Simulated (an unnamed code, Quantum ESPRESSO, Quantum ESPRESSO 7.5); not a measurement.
## Complex bands of TiO2, fluorite type, lattice constant set to 4.733 Å

How good a tunnel barrier is TiO2, fluorite type, lattice constant set to 4.733 Å?

Calculated with Quantum ESPRESSO 7.5; plane-wave DFT, LDA, GBRV ultrasoft pseudopotentials (cross-check by the unnamed code with PAW datasets).

The structure was built from a prototype and need not be the compound's stable phase.

## 1. Set-up

The structure is cubic, space group Fm-3m (No. 225). Conventional cell: a = 4.733 Å, b = 4.733 Å, c = 4.733 Å, α = 90.00°, β = 90.00°, γ = 90.00°. Nearest to Ti lie 8 O at 2.05 Å. Nearest to O lie 4 Ti at 2.05 Å. Farther neighbours and most contacts between anions are not listed.

As a file:

```cif
data_structure
_symmetry_space_group_name_H-M 'P 1'
_symmetry_Int_Tables_number 1
_cell_length_a 3.3467
_cell_length_b 3.3467
_cell_length_c 4.7330
_cell_angle_alpha 90.000
_cell_angle_beta 90.000
_cell_angle_gamma 90.000
_cell_volume 53.01
loop_
_atom_site_label
_atom_site_type_symbol
_atom_site_fract_x
_atom_site_fract_y
_atom_site_fract_z
_atom_site_occupancy
Ti1 Ti 0.00000 0.00000 0.00000 1
O2 O 0.50000 0.00000 0.25000 1
O3 O 0.00000 0.50000 0.25000 1
Ti4 Ti 0.50000 0.50000 0.50000 1
O5 O 0.50000 0.00000 0.75000 1
O6 O 0.00000 0.50000 0.75000 1
```

## 2. SCF with pw.x

pwcond needs a cell whose third axis lies along the current and stands perpendicular to the other two.

The input, scf.in:

```
&control
  prefix = 'scf'
  outdir = './out'
  pseudo_dir = './pseudo'
  calculation = 'scf'
  tprnfor = .true.
/
&system
  ibrav = 0
  nat = 6
  ntyp = 2
  ecutwfc = 40
  ecutrho = 200
  occupations = 'fixed'
  nbnd = 28
/
&electrons
  conv_thr = 1e-09
  mixing_beta = 0.6
  electron_maxstep = 120
/
ATOMIC_SPECIES
  Ti  47.8670  ti_lda_v1.4.uspp.F.UPF
  O   15.9990  o_lda_v1.2.uspp.F.UPF
CELL_PARAMETERS angstrom
  3.34673639535593 0.00000000000000 0.00000000000000
  0.00000000000000 3.34673639535593 0.00000000000000
  0.00000000000000 0.00000000000000 4.73300000000000
ATOMIC_POSITIONS crystal
  Ti  0.000000000000 0.000000000000 0.000000000000
  O   0.500000000000 0.000000000000 0.250000000000
  O   0.000000000000 0.500000000000 0.250000000000
  Ti  0.500000000000 0.500000000000 0.500000000000
  O   0.500000000000 0.000000000000 0.750000000000
  O   0.000000000000 0.500000000000 0.750000000000
K_POINTS automatic
  8 8 6 0 0 0
```

Run with:

```console
$ OMP_NUM_THREADS=1 mpirun -n 2 pw.x -nk 2 -in scf.in > scf.out
```

Output:

```text
Program PWSCF v.7.5 starts
[citation notice left out]

     Parallel version (MPI & OpenMP), running on       2 processor cores
     Number of MPI processes:                 2
     Threads/MPI process:                     1

     MPI processes distributed on     1 nodes
[...]
Current dimensions of program PWSCF are:
     Max number of different atomic species (ntypx) = 10
     Max number of k-points (npk) =  40000
     Max angular momentum in pseudopotentials (lmaxx) =  4
     Found identity + ( -0.5000 -0.5000 -0.5000) symmetry
     This is a supercell, fractional translations are disabled
     Message from routine setup:
     using ibrav=0 with symmetry is DISCOURAGED, use correct ibrav instead

     K-points division:     npool     =       2
     Subspace diagonalization in iterative solution of the eigenvalue problem:
     a serial algorithm will be used

     G-vector sticks info
     --------------------
     sticks:   dense  smooth     PW     G-vecs:    dense   smooth      PW
     Sum         641     509    161                17161    12257    2173

     Using Slab Decomposition

     bravais-lattice index     =            0
     lattice parameter (alat)  =       6.3244  a.u.
     unit-cell volume          =     357.7471 (a.u.)^3
     number of atoms/cell      =            6
     number of atomic types    =            2
     number of electrons       =        48.00
     number of Kohn-Sham states=           28
     kinetic-energy cutoff     =      40.0000  Ry
     charge density cutoff     =     200.0000  Ry
     scf convergence threshold =      1.0E-09
     mixing beta               =       0.6000
     number of iterations used =            8  plain     mixing
     Exchange-correlation= SLA  PZ   NOGX NOGC
                           (   1   1   0   0   0   0   0)

     celldm(1)=   6.324415  celldm(2)=   0.000000  celldm(3)=   0.000000
     celldm(4)=   0.000000  celldm(5)=   0.000000  celldm(6)=   0.000000

     crystal axes: (cart. coord. in units of alat)
               a(1) = (   1.000000   0.000000   0.000000 )
               a(2) = (   0.000000   1.000000   0.000000 )
               a(3) = (   0.000000   0.000000   1.414214 )

     reciprocal axes: (cart. coord. in units 2 pi/alat)
               b(1) = (  1.000000  0.000000  0.000000 )
               b(2) = (  0.000000  1.000000  0.000000 )
               b(3) = (  0.000000  0.000000  0.707107 )

     PseudoPot. # 1 for Ti read from file:
     ./pseudo/ti_lda_v1.4.uspp.F.UPF
     Pseudo is Ultrasoft + core correction, Zval = 12.0
     Generated by new atomic code, or converted to UPF format
     Using radial grid of  851 points,  6 beta functions with:
                l(1) =   0
                l(2) =   0
                l(3) =   1
                l(4) =   1
                l(5) =   2
                l(6) =   2
     Q(r) pseudized with  6 coefficients,  rinner =    1.000   1.000   1.000
                                                       1.000   1.000

     PseudoPot. # 2 for O  read from file:
     ./pseudo/o_lda_v1.2.uspp.F.UPF
     Pseudo is Ultrasoft + core correction, Zval =  6.0
     Generated by new atomic code, or converted to UPF format
     Using radial grid of  737 points,  5 beta functions with:
                l(1) =   0
                l(2) =   0
                l(3) =   1
                l(4) =   1
                l(5) =   2
     Q(r) pseudized with  8 coefficients,  rinner =    0.900   0.900   0.900
                                                       0.900   0.900

     atomic species   valence    mass     pseudopotential
     Ti               12.00    47.86700     Ti( 1.00)
     O                 6.00    15.99900     O ( 1.00)

     16 Sym. Ops., with inversion, found

   Cartesian axes

     site n.     atom                  positions (alat units)
         1        Ti     tau(   1) = (   0.0000000   0.0000000   0.0000000  )
         2        O      tau(   2) = (   0.5000000   0.0000000   0.3535534  )
         3        O      tau(   3) = (   0.0000000   0.5000000   0.3535534  )
         4        Ti     tau(   4) = (   0.5000000   0.5000000   0.7071068  )
         5        O      tau(   5) = (   0.5000000   0.0000000   1.0606602  )
         6        O      tau(   6) = (   0.0000000   0.5000000   1.0606602  )

     number of k points=    60
                       cart. coord. in units 2pi/alat
        k(    1) = (   0.0000000   0.0000000   0.0000000), wk =   0.0052083
        k(    2) = (   0.0000000   0.0000000   0.1178511), wk =   0.0104167
        k(    3) = (   0.0000000   0.0000000   0.2357023), wk =   0.0104167
        k(    4) = (   0.0000000   0.0000000  -0.3535534), wk =   0.0052083
        k(    5) = (   0.0000000   0.1250000   0.0000000), wk =   0.0208333
        k(    6) = (   0.0000000   0.1250000   0.1178511), wk =   0.0416667
        k(    7) = (   0.0000000   0.1250000   0.2357023), wk =   0.0416667
        k(    8) = (   0.0000000   0.1250000  -0.3535534), wk =   0.0208333
        k(    9) = (   0.0000000   0.2500000   0.0000000), wk =   0.0208333
        k(   10) = (   0.0000000   0.2500000   0.1178511), wk =   0.0416667
[...]
k(   60) = (  -0.5000000  -0.5000000  -0.3535534), wk =   0.0052083

     Dense  grid:    17161 G-vectors     FFT dimensions: (  30,  30,  45)

     Smooth grid:    12257 G-vectors     FFT dimensions: (  25,  25,  40)

     Estimated max dynamical RAM per process >      60.77 MB

     Estimated total dynamical RAM >     117.35 MB

     Check: negative core charge=   -0.000008

     Initial potential from superposition of free atoms

     starting charge      45.9999, renormalised to      48.0000

     negative rho (up, down):  3.125E-03 0.000E+00
     Starting wfcs are   36 randomized atomic wfcs

     total cpu time spent up to now is        1.9 secs

     per-process dynamical memory:    39.9 Mb

     Self-consistent Calculation

     iteration #  1     ecut=    40.00 Ry     beta= 0.60
     Davidson diagonalization with overlap
     ethr =  1.00E-02,  avg # of iterations =  2.1

     negative rho (up, down):  4.097E-03 0.000E+00

     total cpu time spent up to now is        4.9 secs

     total energy              =    -367.62349278 Ry
     estimated scf accuracy    <       1.36491932 Ry

     iteration #  2     ecut=    40.00 Ry     beta= 0.60
[...]
negative rho (up, down):  2.384E-03 0.000E+00

[...]
total energy              =    -365.48992111 Ry
     estimated scf accuracy    <      19.81846618 Ry

     iteration #  3     ecut=    40.00 Ry     beta= 0.60
[...]
negative rho (up, down):  2.782E-03 0.000E+00

[...]
total energy              =    -368.32818495 Ry
     estimated scf accuracy    <       0.00117777 Ry

     iteration #  7     ecut=    40.00 Ry     beta= 0.60
[...]
negative rho (up, down):  2.766E-03 0.000E+00

[...]
total energy              =    -368.33130307 Ry
     estimated scf accuracy    <       0.00121705 Ry

     iteration #  8     ecut=    40.00 Ry     beta= 0.60
[...]
negative rho (up, down):  2.840E-03 0.000E+00

[...]
total energy              =    -368.32995926 Ry
     estimated scf accuracy    <       0.00386357 Ry

     iteration #  9     ecut=    40.00 Ry     beta= 0.60
[...]
negative rho (up, down):  2.888E-03 0.000E+00

[...]
total energy              =    -368.33046803 Ry
     estimated scf accuracy    <       0.00238229 Ry

     iteration # 10     ecut=    40.00 Ry     beta= 0.60
[...]
negative rho (up, down):  2.878E-03 0.000E+00

[...]
total energy              =    -368.33058468 Ry
     estimated scf accuracy    <       0.00024412 Ry

     iteration # 11     ecut=    40.00 Ry     beta= 0.60
[...]
negative rho (up, down):  2.868E-03 0.000E+00

[...]
total energy              =    -368.33063997 Ry
     estimated scf accuracy    <       0.00004690 Ry

     iteration # 12     ecut=    40.00 Ry     beta= 0.60
[...]
negative rho (up, down):  2.873E-03 0.000E+00

[...]
total energy              =    -368.33064091 Ry
     estimated scf accuracy    <       0.00001467 Ry

     iteration # 13     ecut=    40.00 Ry     beta= 0.60
[...]
negative rho (up, down):  2.872E-03 0.000E+00

[...]
total energy              =    -368.33384193 Ry
     estimated scf accuracy    <       0.00011265 Ry

     iteration # 14     ecut=    40.00 Ry     beta= 0.60
[...]
negative rho (up, down):  2.872E-03 0.000E+00

[...]
total energy              =    -368.33384269 Ry
     estimated scf accuracy    <       0.00011660 Ry

[...]
iteration # 19     ecut=    40.00 Ry     beta= 0.60
[...]
negative rho (up, down):  2.876E-03 0.000E+00

[...]
total energy              =    -368.33382829 Ry
     estimated scf accuracy    <       0.00007769 Ry

     iteration # 20     ecut=    40.00 Ry     beta= 0.60
[...]
negative rho (up, down):  2.886E-03 0.000E+00

[...]
total energy              =    -368.33380691 Ry
     estimated scf accuracy    <       0.00006289 Ry

     iteration # 21     ecut=    40.00 Ry     beta= 0.60
[...]
negative rho (up, down):  2.887E-03 0.000E+00

[...]
total energy              =    -368.33381892 Ry
     estimated scf accuracy    <       0.00000108 Ry

     iteration # 22     ecut=    40.00 Ry     beta= 0.60
[...]
negative rho (up, down):  2.886E-03 0.000E+00

[...]
total energy              =    -368.33381821 Ry
     estimated scf accuracy    <       0.00000270 Ry

     iteration # 23     ecut=    40.00 Ry     beta= 0.60
[...]
negative rho (up, down):  2.885E-03 0.000E+00

[...]
total energy              =    -368.33381850 Ry
     estimated scf accuracy    <       0.00000003 Ry

     iteration # 24     ecut=    40.00 Ry     beta= 0.60
[...]
negative rho (up, down):  2.885E-03 0.000E+00

[...]
total energy              =    -368.33381856 Ry
     estimated scf accuracy    <       0.00000084 Ry

     iteration # 25     ecut=    40.00 Ry     beta= 0.60
[...]
negative rho (up, down):  2.886E-03 0.000E+00

[...]
total energy              =    -368.33381849 Ry
     estimated scf accuracy    <       0.00000029 Ry

     iteration # 26     ecut=    40.00 Ry     beta= 0.60
[...]
negative rho (up, down):  2.886E-03 0.000E+00

[...]
End of self-consistent calculation

          k = 0.0000 0.0000 0.0000 (  1523 PWs)   bands (ev):

   -44.4514 -44.4096 -21.2000 -20.9611 -20.9611 -20.8641 -20.8640 -20.8640
    -7.1695  -4.9094  -4.6913  -2.9245   4.9581   6.2146   6.2146   6.2147
     7.7374   7.7374  10.3670  10.3670  11.6616  11.6616  11.6617  12.5778
    13.6329  13.6329  14.4029  14.4198

          k = 0.0000 0.0000 0.1179 (  1514 PWs)   bands (ev):

   -44.4486 -44.4124 -21.1789 -20.9546 -20.9546 -20.8882 -20.8706 -20.8706
    -7.0432  -5.0992  -4.5989  -3.0820   5.3176   6.2733   6.2733   6.5690
     7.5446   7.5446  10.5946  10.5946  10.8574  11.6672  11.6672  11.8728
    13.6819  14.0003  14.3628  14.4574

          k = 0.0000 0.0000 0.2357 (  1538 PWs)   bands (ev):

   -44.4409 -44.4200 -21.1205 -20.9528 -20.9369 -20.9369 -20.8884 -20.8884
    -6.6854  -5.5774  -4.3332  -3.4715   6.3022   6.4517   6.4517   7.1434
     7.1434   7.5343   9.3242  10.4427  11.0579  11.0579  11.6336  11.6336
    13.8179  14.2105  14.4198  14.5666

          k = 0.0000 0.0000-0.3536 (  1538 PWs)   bands (ev):

   -44.4305 -44.4305 -21.0382 -21.0381 -20.9126 -20.9126 -20.9126 -20.9126
    -6.1601  -6.1601  -3.9318  -3.9318   6.7495   6.7495   6.7495   6.7495
     7.7112   7.7112   8.9013   8.9013  11.4479  11.4479  11.4479  11.4479
    14.0102  14.0102  14.5963  14.5964

          k = 0.0000 0.1250 0.0000 (  1535 PWs)   bands (ev):

   -44.4483 -44.4096 -21.1823 -20.9841 -20.9560 -20.8955 -20.8717 -20.8664
    -7.0286  -4.8941  -4.7154  -3.1005   5.1196   6.2751   6.3394   6.5521
     7.6213   7.7905  10.1596  10.4210  11.1765  11.2087  11.6696  12.4877
    13.7796  13.9938  14.4612  14.4805

          k = 0.0000 0.1250 0.1179 (  1528 PWs)   bands (ev):

   -44.4457 -44.4122 -21.1662 -20.9746 -20.9500 -20.9246 -20.8724 -20.8706
    -6.9093  -5.0748  -4.6271  -3.2409   5.4617   6.3893   6.4128   6.7936
     7.4974   7.5916  10.3981  10.5729  10.9157  11.2203  11.2339  11.8290
    13.9920  14.1091  14.3824  14.5339

[...]
highest occupied, lowest unoccupied level (ev):    12.5778   13.6329

!    total energy              =    -368.33381854 Ry
     estimated scf accuracy    <          8.9E-10 Ry

     The total energy is the sum of the following terms:
     one-electron contribution =     -82.81221005 Ry
     hartree contribution      =      69.83018027 Ry
     xc contribution           =     -64.71274177 Ry
     ewald contribution        =    -290.63904699 Ry

     convergence has been achieved in  26 iterations

     negative rho (up, down):  2.886E-03 0.000E+00

     Forces acting on atoms (cartesian axes, Ry/au):

     atom    1 type  1   force =     0.00000000    0.00000000    0.00000000
     atom    2 type  2   force =     0.00000000    0.00000000   -0.00000291
     atom    3 type  2   force =     0.00000000    0.00000000   -0.00000291
     atom    4 type  1   force =     0.00000000    0.00000000    0.00000000
     atom    5 type  2   force =     0.00000000    0.00000000    0.00000291
     atom    6 type  2   force =     0.00000000    0.00000000    0.00000291

     Total force =     0.000006     Total SCF correction =     0.000005
     SCF correction compared to forces is large: reduce conv_thr to get better values

[...]
=------------------------------------------------------------------------------=
   JOB DONE.
=------------------------------------------------------------------------------=
```

Wall time 91 s (2 MPI ranks of Arm Neoverse N1, shared host); peak memory 0.2 GiB; 3 min of CPU time.

This step gave:

* free energy: -5011.4369 eV
* valence top, on the run's zero: 12.58 eV
* conduction bottom, on the run's zero: 13.63 eV
* gap by band count: 1.055 eV

The run needed 26 iterations to bring the estimated error under 1e-09 Ry.

(Part 1 of 4 ends here.)

[Logs are printed without paths, hosts, clocks, repeated set-up lines and the standing remarks that a program may print on its own settings, such as how far it seeks lower states.]

[Hosts, paths, dates, database ids (printed as entryN), source tags and the programs' standing remarks are cut or masked in the printed files.]

[Maps of the electrostatic potential energy from the unnamed code leave out the sawtooth potential of an applied field or a dipole correction, so their vacuum need not be flat; planar profiles and work functions include it.]
